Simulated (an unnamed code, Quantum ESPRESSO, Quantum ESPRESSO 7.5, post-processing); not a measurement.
**Y2CO2 MXene, 1 layer: response to a perpendicular field**

Aim: how Y2CO2 MXene, 1 layer screens a field along its normal, and what the field does to its bands.

Calculated with Quantum ESPRESSO 7.5; plane-wave DFT, PBE, SG15 norm-conserving pseudopotentials (geometry and cross-check by the unnamed code with PAW datasets; geometry under PBE).

Most raw output is cut from this account.

## 1. Set-up

The cell holds 5 atoms: 2 O, 2 Y and 1 C. Its edges and angles: a = 3.478 Å, b = 3.478 Å, c = 22.263 Å, α = 90.0°, β = 90.0°, γ = 120.0°. It derives from Y2CO2. Vacuum lies along c.

## 2. Relaxation with the unnamed code

A relaxation in the unnamed code fixes the structure of this slab for the runs on it.

Contents of input.yaml:

```yaml
crystal:
  lattice:
    - [3.47776, 0.0, 0.0]
    - [-1.73888, 3.0118285083, 0.0]
    - [0.0, 0.0, 22.2626329535]
  atoms:
    - { symbol: O, position: [0.3333333333, 0.6666666667, 0.3818056929] }
    - { symbol: "Y", position: [0.6666666667, 0.3333333333, 0.4383616734] }
    - { symbol: C, position: [0.0, 0.0, 0.5] }
    - { symbol: "Y", position: [0.3333333333, 0.6666666667, 0.5616383266] }
    - { symbol: O, position: [0.6666666667, 0.3333333333, 0.6181943071] }
kpoints:
  mp_grid: { grid: [12, 12, 1] }
hamiltonian:
  xc: pbe
scf:
  occupations: { method: fermi_dirac, width: 0.05 }
  convergence: { dr2_threshold: 1.0e-08 }
efield:
  axis: 3
  dipole_correction: true
  ramp_position: 0.97
  ramp_width: 0.04
relax:
  f_tol: 0.01
  cell: { fix: [c, alpha, beta] }
output:
  write_potential: true
  write_density: true
  volumetric_format: npy
```

Run with:

```sh
$ dft run input.yaml --threads 4 --pin off --max-ram 16384MiB --backend cpu --events-out ev --progress --plain --runs-dir out
```

Run time: 20 s. Hardware: 4 threads of Arm Neoverse V1, shared host; peak memory 0.54 GiB; 76 s of CPU time.

Relaxation path:

```tsv
step	energy less that of the first step (eV)	largest force component (eV/Å)	pressure (GPa)	volume (Å³)
1	0.0000	5.2748	0.82	233.19
2	-1.9066	2.3207	0.32	235.46
3	-2.3094	0.6358	1.83	237.90
4	-2.3846	0.1492	0.30	240.81
5	-2.3995	0.0492	0.06	239.20
6	-2.3996	0.0045	-0.01	239.68
7*	-2.4054	0.0042	0.03	239.68
```

Relaxation steps marked * repeat the geometry before them on a plane-wave basis chosen anew for their cell, so energy and pressure can jump there.

```tsv
cell as run	before	after	change
a (Å)	3.478	3.526	+1.4 %
b (Å)	3.478	3.526	+1.4 %
```

The atoms that moved most (Å, along periodic axes as changes of fractional coordinates times the final cell, across vacuum about the mean position):

```tsv
atom	dx	dy	dz	length
Y4	0.000	0.000	0.411	0.411
Y2	0.000	0.000	-0.411	0.411
O1	0.000	0.000	0.102	0.102
O5	0.000	0.000	-0.102	0.102
```

The relaxed structure:

```xyz
5
Lattice="3.5258 0.0000 0.0000 -1.7629 3.0535 0.0000 0.0000 0.0000 22.2626" Properties=species:S:1:pos:R:3
O     0.0000    2.0356    8.6017
Y     1.7629    1.0178    9.3479
C     0.0000    0.0000   11.1313
Y     0.0000    2.0356   12.9147
O     1.7629    1.0178   13.6610
```

Read from the output:

* free energy: -9086.7571 eV
* energy at zero smearing: -9086.7396 eV
* smearing term TS: 0.03492 eV
* Fermi energy: -1.020 eV
* symmetry operations: 6
* work function of the upper face: 5.702 eV
* work function of the lower face: 5.702 eV
* dipole along the normal: 1.15e-6 e·Å

## 3. Ground state: no field

The zero-field run is the reference. tefield and dipfield are on already, so that all runs share k-points and boundary.

Level of this step: plane-wave DFT, PBE, SG15 norm-conserving pseudopotentials (Quantum ESPRESSO 7.5).

Contents of f0.in:

```
&control
  prefix = 'f0'
  outdir = './out'
  pseudo_dir = './pseudo'
  calculation = 'scf'
  tprnfor = .true.
  tefield = .true.
  dipfield = .true.
/
&system
  ibrav = 0
  nat = 5
  ntyp = 3
  ecutwfc = 60
  ecutrho = 240
  occupations = 'smearing'
  smearing = 'fd'
  degauss = 0.004
  edir = 3
  emaxpos = 0.97
  eopreg = 0.04
  eamp = 0.0
/
&electrons
  conv_thr = 1e-09
  mixing_beta = 0.4
  electron_maxstep = 120
  mixing_mode = 'plain'
/
ATOMIC_SPECIES
  O   15.9990  O_ONCV_PBE-1.2.upf
  Y   88.9058  Y_ONCV_PBE-1.2.upf
  C   12.0110  C_ONCV_PBE-1.2.upf
CELL_PARAMETERS angstrom
  3.52582275334369 0.00000000000000 0.00000000000000
  -1.76291137667184 3.05345207363683 0.00000000000000
  0.00000000000000 0.00000000000000 22.26263295350000
ATOMIC_POSITIONS crystal
  O   0.333333333333 0.666666666667 0.386371732002
  Y   0.666666666667 0.333333333333 0.419894165939
  C   0.000000000000 -0.000000000000 0.499999997882
  Y   0.333333333333 0.666666666667 0.580105834093
  O   0.666666666667 0.333333333333 0.613628270085
K_POINTS automatic
  12 12 1 0 0 0
```

Run with:

```sh
$ OMP_NUM_THREADS=1 mpirun -n 4 pw.x -nk 4 -in f0.in > f0.out
```

Numbers from this step:

```
free energy                          : -3128.9852 eV
energy at zero smearing              : -3128.9652 eV
Fermi energy                         : -0.9989 eV
dipole along the normal              : 0 e·Å
valence top, on the run's zero       : 0.2007 eV
conduction bottom, on the run's zero : -1.736 eV
```

By band count these two levels touch or overlap: there is no gap, and they are no band edges.

The run needed 15 iterations to bring the estimated error under 1e-09 Ry; the largest force on any atom, held or free, is 0.01 eV/Å.

## 4. Electrostatic potential

The vacuum level is read from the electrostatic potential (plot_num = 11), averaged over planes.

Contents of f0.pot.in:

```
&inputpp
  prefix = 'f0'
  outdir = './out'
  filplot = 'f0.pot.dat'
  plot_num = 11
/
```

Run with:

```sh
$ OMP_NUM_THREADS=1 mpirun -n 4 pp.x -in f0.pot.in > f0.pot.out
```

Numbers from this step:

| Item | Value |
| --- | --- |
| work function of the upper face | 5.717 eV |
| slope of the potential above | 8.84e-5 eV/Å |
| upper vacuum line continued to the top atoms, over the Fermi level | 5.716 eV |
| work function of the lower face | 5.717 eV |
| slope of the potential below | -8.74e-5 eV/Å |
| lower vacuum line continued to the bottom atoms, over the Fermi level | 5.716 eV |

The vacuum is flat to 0.1 meV/Å, so its level is well defined. Inside the slab the curve depends on the local part of the pseudopotentials; only the vacuum level has a meaning of its own.

## 5. Bands along a path: no field

A bands run reads the converged density and follows the path given under K_POINTS.

f0.bands.in is the input of step 3 with these lines changed:

```diff
@@ -1,7 +1,6 @@
 &control
-  prefix = 'f0'
+  prefix = 'f0.bands'
   outdir = './out'
   pseudo_dir = './pseudo'
-  calculation = 'scf'
-  tprnfor = .true.
+  calculation = 'bands'
   tefield = .true.
@@ -22,8 +21,9 @@
   eamp = 0.0
+  nbnd = 25
 /
 &electrons
-  conv_thr = 1e-09
+  conv_thr = 1e-07
   mixing_beta = 0.4
   electron_maxstep = 120
-  mixing_mode = 'plain'
+  mixing_mode = 'local-TF'
 /
@@ -43,3 +43,7 @@
   O   0.666666666667 0.333333333333 0.613628270085
-K_POINTS automatic
-  12 12 1 0 0 0
+K_POINTS crystal_b
+4
+  0.0000000000 0.0000000000 0.0000000000 14
+  0.5000000000 0.0000000000 0.0000000000 14
+  0.3333333333 0.3333333333 0.0000000000 14
+  0.0000000000 0.0000000000 0.0000000000 1
```

Run with:

```sh
$ cp -r out/f0.save out/f0.bands.save
$ cp out/f0.xml out/f0.bands.xml
$ OMP_NUM_THREADS=1 mpirun -n 4 pw.x -nk 4 -in f0.bands.in > f0.bands.out
```

This step gave:

* valence top, on the run's zero: 0.2011 eV

Band numbers count within the set of bands kept for display. Electronic bands along the path, in eV, zero at the Fermi level; # counts the bands kept:

```tsv
point	#6	#7	#8	#9	#10	#11	#12	#13
Γ	-2.93	-2.46	-0.32	1.20	1.20	4.32	4.57	4.82
halfway	-2.40	-2.17	-0.60	0.02	0.61	4.13	4.95	5.09
M	-1.93	-1.74	-1.27	-0.44	0.32	4.06	5.25	5.31
halfway	-1.98	-1.95	-1.14	-0.48	-0.19	4.22	4.98	5.24
K	-2.16	-2.16	-0.74	-0.74	-0.74	4.02	4.87	5.39
halfway	-2.21	-2.20	-0.72	0.00	0.27	4.24	4.84	5.38
Γ	-2.93	-2.46	-0.32	1.20	1.20	4.32	4.57	4.82
```

By band count these two levels touch or overlap: there is no gap, and they are no band edges.

## 6. Ground state: field 0.1 V/Å

eamp is the field in Hartree atomic units (1 a.u. = 51.42 V/Å). With dipfield on, it is the field in the vacuum beside an isolated sheet. The run starts from the density of the one before.

f1.in is the input of step 3 with these lines changed:

```diff
@@ -1,3 +1,3 @@
 &control
-  prefix = 'f0'
+  prefix = 'f1'
   outdir = './out'
@@ -21,3 +21,3 @@
   eopreg = 0.04
-  eamp = 0.0
+  eamp = 0.00194469
 /
@@ -28,2 +28,3 @@
   mixing_mode = 'plain'
+  startingpot = 'file'
 /
```

Run with:

```sh
$ cp -r out/f0.save out/f1.save
$ OMP_NUM_THREADS=1 mpirun -n 4 pw.x -nk 4 -in f1.in > f1.out
```

Numbers from this step:

- free energy: -3128.9870 eV
- energy at zero smearing: -3128.9670 eV
- Fermi energy: -0.9828 eV
- dipole along the normal: 0.03546 e·Å
- valence top, on the run's zero: 0.2167 eV
- conduction bottom, on the run's zero: -1.711 eV

By band count these two levels touch or overlap: there is no gap, and they are no band edges.

The dipole goes from -0.0000 to 0.0355 e Å, 0.3546 e Å per V/Å.

## 7. Potential by pp.x

Contents of f1.pot.in:

```
&inputpp
  prefix = 'f1'
  outdir = './out'
  filplot = 'f1.pot.dat'
  plot_num = 11
/
```

Run with:

```sh
$ OMP_NUM_THREADS=1 mpirun -n 4 pp.x -in f1.pot.in > f1.pot.out
```

This step gave:

```
slope of the potential above                                          : 0.1001 eV/Å
upper vacuum line continued to the top atoms, over the Fermi level    : 5.672 eV
slope of the potential below                                          : 0.09991 eV/Å
lower vacuum line continued to the bottom atoms, over the Fermi level : 5.762 eV
```

The slope in the vacuum is 0.100 eV/Å for an applied 0.10 V/Å, as it should be.

## 8. Self-consistent run: field 0.2 V/Å

f2.in is the input of step 6 with these lines changed:

```diff
@@ -1,3 +1,3 @@
 &control
-  prefix = 'f1'
+  prefix = 'f2'
   outdir = './out'
@@ -21,3 +21,3 @@
   eopreg = 0.04
-  eamp = 0.00194469
+  eamp = 0.00388938
 /
```

Run with:

```sh
$ cp -r out/f0.save out/f2.save
$ OMP_NUM_THREADS=1 mpirun -n 4 pw.x -nk 4 -in f2.in > f2.out
```

Numbers from this step:

- free energy: -3128.9923 eV
- energy at zero smearing: -3128.9723 eV
- Fermi energy: -0.9673 eV
- dipole along the normal: 0.07085 e·Å
- valence top, on the run's zero: 0.2322 eV
- conduction bottom, on the run's zero: -1.686 eV

By band count these two levels touch or overlap: there is no gap, and they are no band edges.

The dipole goes from -0.0000 to 0.0708 e Å, 0.3542 e Å per V/Å.

## 9. Electrostatic potential

Contents of f2.pot.in:

```
&inputpp
  prefix = 'f2'
  outdir = './out'
  filplot = 'f2.pot.dat'
  plot_num = 11
/
```

Run with:

```sh
$ OMP_NUM_THREADS=1 mpirun -n 4 pp.x -in f2.pot.in > f2.pot.out
```

This step gave:

* slope of the potential above: 0.2001 eV/Å
* upper vacuum line continued to the top atoms, over the Fermi level: 5.629 eV
* slope of the potential below: 0.1999 eV/Å
* lower vacuum line continued to the bottom atoms, over the Fermi level: 5.807 eV

The slope in the vacuum is 0.200 eV/Å for an applied 0.20 V/Å, as it should be.

## 10. Band structure: field 0.2 V/Å

f2.bands.in is the input of step 5 with these lines changed:

```diff
@@ -1,3 +1,3 @@
 &control
-  prefix = 'f0.bands'
+  prefix = 'f2.bands'
   outdir = './out'
@@ -20,3 +20,3 @@
   eopreg = 0.04
-  eamp = 0.0
+  eamp = 0.00388938
   nbnd = 25
```

Run with:

```sh
$ cp -r out/f2.save out/f2.bands.save
$ cp out/f2.xml out/f2.bands.xml
$ OMP_NUM_THREADS=1 mpirun -n 4 pw.x -nk 4 -in f2.bands.in > f2.bands.out
```

This step gave:

| Quantity | Value |
| --- | --- |
| valence top, on the run's zero | 0.2321 eV |

Band numbers count within the set of bands kept for display. The electronic bands at the labelled points (eV, zero at the Fermi level; # counts the bands kept):

```tsv
point	#6	#7	#8	#9	#10	#11	#12	#13
Γ	-2.95	-2.46	-0.32	1.20	1.20	4.19	4.49	4.89
halfway	-2.42	-2.15	-0.60	0.02	0.61	4.12	4.94	5.00
M	-1.95	-1.73	-1.27	-0.44	0.32	4.05	5.25	5.29
halfway	-2.03	-1.91	-1.14	-0.48	-0.19	4.21	4.98	5.22
K	-2.15	-2.14	-0.75	-0.75	-0.72	4.01	4.87	5.31
halfway	-2.27	-2.14	-0.72	0.00	0.27	4.23	4.82	5.26
Γ	-2.95	-2.46	-0.32	1.20	1.20	4.19	4.49	4.89
```

By band count these two levels touch or overlap: there is no gap, and they are no band edges.

Upper empty bands that drop with the field can be states of the vacuum, held by the sawtooth; they depend on the cell's width.

## 11. SCF with pw.x: field 0.4 V/Å

f3.in is the input of step 8 with these lines changed:

```diff
@@ -1,3 +1,3 @@
 &control
-  prefix = 'f2'
+  prefix = 'f3'
   outdir = './out'
@@ -21,3 +21,3 @@
   eopreg = 0.04
-  eamp = 0.00388938
+  eamp = 0.00777876
 /
```

Run with:

```sh
$ cp -r out/f0.save out/f3.save
$ OMP_NUM_THREADS=1 mpirun -n 4 pw.x -nk 4 -in f3.in > f3.out
```

Numbers from this step:

* free energy: -3129.0136 eV
* energy at zero smearing: -3128.9935 eV
* Fermi energy: -0.9378 eV
* dipole along the normal: 0.1419 e·Å
* valence top, on the run's zero: 0.2613 eV
* conduction bottom, on the run's zero: -1.638 eV

By band count these two levels touch or overlap: there is no gap, and they are no band edges.

The dipole goes from -0.0000 to 0.1419 e Å, 0.3548 e Å per V/Å.

## 12. Electrostatic potential

Contents of f3.pot.in:

```
&inputpp
  prefix = 'f3'
  outdir = './out'
  filplot = 'f3.pot.dat'
  plot_num = 11
/
```

Run with:

```sh
$ OMP_NUM_THREADS=1 mpirun -n 4 pp.x -in f3.pot.in > f3.pot.out
```

Numbers from this step:

| Property | Result |
| --- | --- |
| slope of the potential above | 0.4001 eV/Å |
| upper vacuum line continued to the top atoms, over the Fermi level | 5.542 eV |
| slope of the potential below | 0.3999 eV/Å |
| lower vacuum line continued to the bottom atoms, over the Fermi level | 5.904 eV |

The slope in the vacuum is 0.400 eV/Å for an applied 0.40 V/Å, as it should be.

Each curve counts from the Fermi level of its own run.

The runs together. Table of potential energy by z:

```tsv
z (Å)	potential at 0 V/Å (eV)	potential at 0.1 V/Å (eV)	potential at 0.2 V/Å (eV)	potential at 0.4 V/Å (eV)
0	5.72	5.31	4.90	4.09
1	5.72	5.00	4.29	2.86
2	5.72	5.10	4.49	3.26
3	5.72	5.20	4.69	3.66
4	5.72	5.30	4.89	4.06
5	5.72	5.40	5.09	4.46
6	5.71	5.49	5.28	4.85
7	5.59	5.47	5.35	5.11
8	2.48	2.43	2.38	2.28
9	-14.9	-14.9	-15.0	-15.0
10	-4.88	-4.90	-4.91	-4.94
11	-4.66	-4.67	-4.67	-4.67
12	-1.00	-0.994	-0.985	-0.967
13	-17.5	-17.4	-17.4	-17.4
14	-2.05	-2.01	-1.97	-1.89
15	5.42	5.52	5.62	5.81
16	5.70	5.89	6.08	6.47
17	5.72	6.01	6.30	6.88
18	5.72	6.11	6.50	7.28
19	5.72	6.21	6.70	7.68
20	5.72	6.31	6.90	8.08
21	5.72	6.41	7.10	8.48
22	5.72	5.76	5.81	5.91
```

## 13. Bands along a path: field 0.4 V/Å

f3.bands.in is the input of step 10 with these lines changed:

```diff
@@ -1,3 +1,3 @@
 &control
-  prefix = 'f2.bands'
+  prefix = 'f3.bands'
   outdir = './out'
@@ -20,3 +20,3 @@
   eopreg = 0.04
-  eamp = 0.00388938
+  eamp = 0.00777876
   nbnd = 25
```

Run with:

```sh
$ cp -r out/f3.save out/f3.bands.save
$ cp out/f3.xml out/f3.bands.xml
$ OMP_NUM_THREADS=1 mpirun -n 4 pw.x -nk 4 -in f3.bands.in > f3.bands.out
```

Read from the output:

* valence top, on the run's zero: 0.2614 eV

Band numbers count within the set of bands kept for display. The electronic bands at the labelled points (eV, zero at the Fermi level; # counts the bands kept):

```tsv
point	#6	#7	#8	#9	#10	#11	#12	#13
Γ	-2.91	-2.43	-0.32	1.20	1.20	3.68	4.27	4.49
halfway	-2.46	-2.11	-0.60	0.02	0.61	4.11	4.62	4.97
M	-1.99	-1.71	-1.26	-0.44	0.32	4.05	5.24	5.26
halfway	-2.08	-1.85	-1.13	-0.48	-0.19	4.20	4.98	5.18
K	-2.13	-2.12	-0.77	-0.75	-0.70	4.00	4.88	5.24
halfway	-2.34	-2.08	-0.72	0.00	0.27	4.22	4.74	5.03
Γ	-2.91	-2.43	-0.32	1.20	1.20	3.68	4.27	4.49
```

By band count these two levels touch or overlap: there is no gap, and they are no band edges.

Upper empty bands that drop with the field can be states of the vacuum, held by the sawtooth; they depend on the cell's width.

## 14. Valence density

The density shows how far the electrons spill into the vacuum.

Contents of f0.rho.in:

```
&inputpp
  prefix = 'f0'
  outdir = './out'
  filplot = 'f0.rho.dat'
  plot_num = 0
/
```

Run with:

```sh
$ OMP_NUM_THREADS=1 mpirun -n 4 pp.x -in f0.rho.in > f0.rho.out
```

Numbers from this step:

```
electrons by integration : 38.00 e
```

The valence density, planar mean oscillates, so the rows of the table below give means over windows of 1 Å about each position, cut where the curve ends. Its maxima inside the range that stand out by 2 % of the span (Å: e/Å³): 8.9: 0.992, 11.3: 0.322, 13.4: 0.992. Its minima: 10.3: 0.216, 12.0: 0.216.

Mean over planes. The valence density, planar mean by z; means over each step:

z (Å), valence density, planar mean (e/Å³) and a bar:
```
        5      0.000 
        6      0.000 
        7      0.011 
        8      0.290 ##########
        9      0.868 ##############################
       10      0.411 ##############
       11      0.301 ##########
       12      0.307 ###########
       13      0.815 ############################
       14      0.499 #################
       15      0.026 #
       16      0.001 
       17      0.000
```

Valence density in the ca plane at fractional y = 0.333, with atoms of Y and O within 0.2 Å of it. It is the smooth field of the valence electrons, not physical close to the nuclei.

Values in e/Å³, 5 rows by 16 columns, each cell a mean:
```
0.0 0.0 0.0 0.0 0.0 0.0 0.6 1.6 0.2 0.1 0.2 1.3 0.3 0.0 0.0 0.0
0.0 0.0 0.0 0.0 0.0 0.0 1.5 2.6 0.5 0.1 0.4 4.5 1.0 0.0 0.0 0.0
0.0 0.0 0.0 0.0 0.0 0.0 0.7 1.7 0.2 0.1 0.2 1.4 0.3 0.0 0.0 0.0
0.0 0.0 0.0 0.0 0.0 0.0 0.2 0.2 0.2 0.2 0.3 0.2 0.0 0.0 0.0 0.0
0.0 0.0 0.0 0.0 0.0 0.0 0.2 0.2 0.2 0.2 0.3 0.2 0.0 0.0 0.0 0.0
```
Columns run along c (16.0 Å, from fractional 0.10 to 0.82 of the cell), rows up along a (3.5 Å). Atoms in or near the plane, at fractional coordinates: Y at (0.42, 0.67), O at (0.61, 0.67).

The density integrates to 38.000 electrons, as the 38 of the input ask.

## 15. Density by pp.x

Contents of f2.rho.in:

```
&inputpp
  prefix = 'f2'
  outdir = './out'
  filplot = 'f2.rho.dat'
  plot_num = 0
/
```

Run with:

```sh
$ OMP_NUM_THREADS=1 mpirun -n 4 pp.x -in f2.rho.in > f2.rho.out
```

## 16. Charge moved by a field of 0.2 V/Å

Read from the output:

| Quantity | Value |
| --- | --- |
| largest charge moved across a plane | 0.001010 e/Å² |
| dipole step | -1.191 eV |

The planar mean oscillates, so the rows of the table below give means over windows of 0.5 Å about each position, cut where the curve ends. Its maxima inside the range that stand out by 2 % of the span (Å: e/Å³): 7.83: 6.6e-4, 8.66: 4.1e-4, 10.41: 1.7e-4, 12.68: 1.5e-4, 13.81: -3.0e-4. Its minima: 8.45: 2.9e-4, 9.59: -1.6e-4, 11.85: -1.7e-4, 13.60: -4.0e-4, 14.33: -6.7e-4.

Table of planar mean by z; means over each step:

```tsv
z (Å)	planar mean (e/Å³)
3.0	3.4e-8
3.5	1.1e-7
4.0	3.5e-7
4.5	1.2e-6
5.0	3.8e-6
5.5	1.2e-5
6.0	3.6e-5
6.5	1.0e-4
7.0	2.5e-4
7.5	5.1e-4
8.0	6.0e-4
8.5	3.5e-4
9.0	1.5e-4
9.5	-1.3e-4
10.0	-1.2e-6
10.5	1.4e-4
11.0	6.5e-6
11.5	-6.0e-5
12.0	-1.2e-4
12.5	1.1e-4
13.0	4.8e-5
13.5	-3.2e-4
14.0	-4.4e-4
14.5	-6.3e-4
15.0	-3.7e-4
15.5	-1.6e-4
16.0	-5.6e-5
16.5	-1.9e-5
17.0	-5.7e-6
17.5	-1.6e-6
18.0	-4.6e-7
18.5	-1.3e-7
19.0	-3.5e-8
```

Table of running integral, electrons below z by z:

```tsv
z (Å)	running integral, electrons below z (e/Å²)
3.5	4.8e-8
4.0	1.6e-7
4.5	5.2e-7
5.0	1.7e-6
5.5	5.5e-6
6.0	1.7e-5
6.5	5.0e-5
7.0	1.4e-4
7.5	3.4e-4
8.0	6.5e-4
8.5	8.5e-4
9.0	0.00101
9.5	9.7e-4
10.0	9.2e-4
10.5	9.9e-4
11.0	0.00101
11.5	0.00100
12.0	9.3e-4
12.5	9.4e-4
13.0	0.00101
13.5	9.1e-4
14.0	7.3e-4
14.5	4.2e-4
15.0	1.8e-4
15.5	6.4e-5
16.0	2.1e-5
16.5	6.4e-6
17.0	1.9e-6
17.5	5.2e-7
18.0	1.5e-7
18.5	4.1e-8
```

## 17. Polarisability from the dipole between 0 and 0.1 V/A

Read from the output:

| Item | Value |
| --- | --- |
| change of slope in the vacuum | 0.10000 eV/Å |
| polarisability a cell | 5.106 Å³ |
| sheet polarisability 4πα/A | 5.959 Å |

Change of the potential energy, second field less first against z:

```tsv
z (Å)	change of the potential energy, second field less first (eV)
0	-0.407
1	-0.714
2	-0.614
3	-0.514
4	-0.414
5	-0.315
6	-0.215
7	-0.120
8	-0.0497
9	-0.0253
10	-0.0132
11	-0.00113
12	0.00899
13	0.0230
14	0.0401
15	0.0981
16	0.190
17	0.290
18	0.389
19	0.489
20	0.589
21	0.689
22	0.0476
```

## 18. Dipole against field

The dipole along the normal, dipole moment by applied field:

```tsv
applied field (V/Å)	dipole along the normal, dipole moment (e·Å)
0.000	0
0.100	0.0355
0.200	0.0708
0.400	0.142
```

[end of part 1 of 2]

[Logs are printed without paths, hosts, clocks, repeated set-up lines and the standing remarks that a program may print on its own settings, such as how far it seeks lower states.]

[Hosts, paths, dates, database ids (printed as entryN), source tags and the programs' standing remarks are cut or masked in the printed files.]

[Maps of the electrostatic potential energy from the unnamed code leave out the sawtooth potential of an applied field or a dipole correction, so their vacuum need not be flat; planar profiles and work functions include it.]
